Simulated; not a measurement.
Consider Na wire along [100], 4 atoms a period.

The structure is that after relaxation.

The cell holds 4 atoms: 4 Na. Cell: a = 11.000 Å, b = 11.000 Å, c = 3.784 Å, α = 90.0°, β = 90.0°, γ = 90.0°. Vacuum lies along a and b. The structure's axis is c.

```
Na
1.0
    11.00000    0.00000    0.00000
     0.00000   11.00000    0.00000
     0.00000    0.00000    3.78430
Na
4
Cartesian
  3.3757 5.5000 0.0000
  7.6243 5.5000 0.0000
  5.5000 3.3757 1.8922
  5.5000 7.6243 1.8922
```

Method: DFT PBE, plane waves, PAW; relaxation at a fixed period. Run with stretch 1.03, cutoff 420 eV, 1×1×16 k-mesh, smearing width 0.05 eV. Values taken over the cell's volume include its vacuum.

**Question.** What does the calculation give for the electronic bands?

An even count of 36 valence electrons could fill 18 bands, but bands overlap in energy here, so the system is a metal. Of the bands kept, 3 cross the Fermi level on this path.

Electronic bands along the path, in eV, zero at the Fermi level:

| point | band 17 | band 18 | band 19 | band 20 | band 21 | band 22 |
| --- | --- | --- | --- | --- | --- | --- |
| Γ | -2.35 | -0.71 | -0.71 | 0.46 | 0.65 | 1.11 |
| halfway | -1.68 | -0.05 | -0.05 | 1.11 | 1.28 | 1.74 |
| Z | 0.26 | 0.26 | 1.61 | 1.61 | 2.20 | 2.20 |

The electronic bands as a text plot (rows in eV):

```
    2.5 |                                              ******
    2.3 |                                    ***     ****    ****
    2.1 |                                 ***   *****
    1.9 |                             ****     ***
    1.7 |                        *****     ********            **
    1.5 |                 *******      ********    **       ***
    1.3 |       **********        ********           **  ***
    1.1 |*******             *********                ****
    0.9 |            ************                  ***    **
    0.6 |******************                     ***         **
    0.4 |**********                         ****              **
    0.2 |                                ***                   **
    0.0 |                           *****                    **
   -0.2 |                       ****                       **
   -0.4 |                *******                       ****
   -0.6 |    ************                            **
   -0.8 |****                                     ***
   -1.0 |                                       **
   -1.2 |                                   ****
   -1.4 |                               ****
   -1.6 |                           ****
   -1.8 |                      *****
   -2.0 |               *******
   -2.2 |***************
         Γ                                                      Z
```

Measured cost: 2.9 s on 8 threads of Arm Neoverse V1, shared host (relaxation of atoms and bands, PBE, Na, 4 atoms, k-mesh 1×1×16, cutoff 420 eV).

[Logs are printed without paths, hosts, clocks, repeated set-up lines and the standing remarks that a program may print on its own settings, such as how far it seeks lower states.]

[Hosts, paths, dates, database ids (printed as entryN), source tags and the programs' standing remarks are cut or masked in the printed files.]
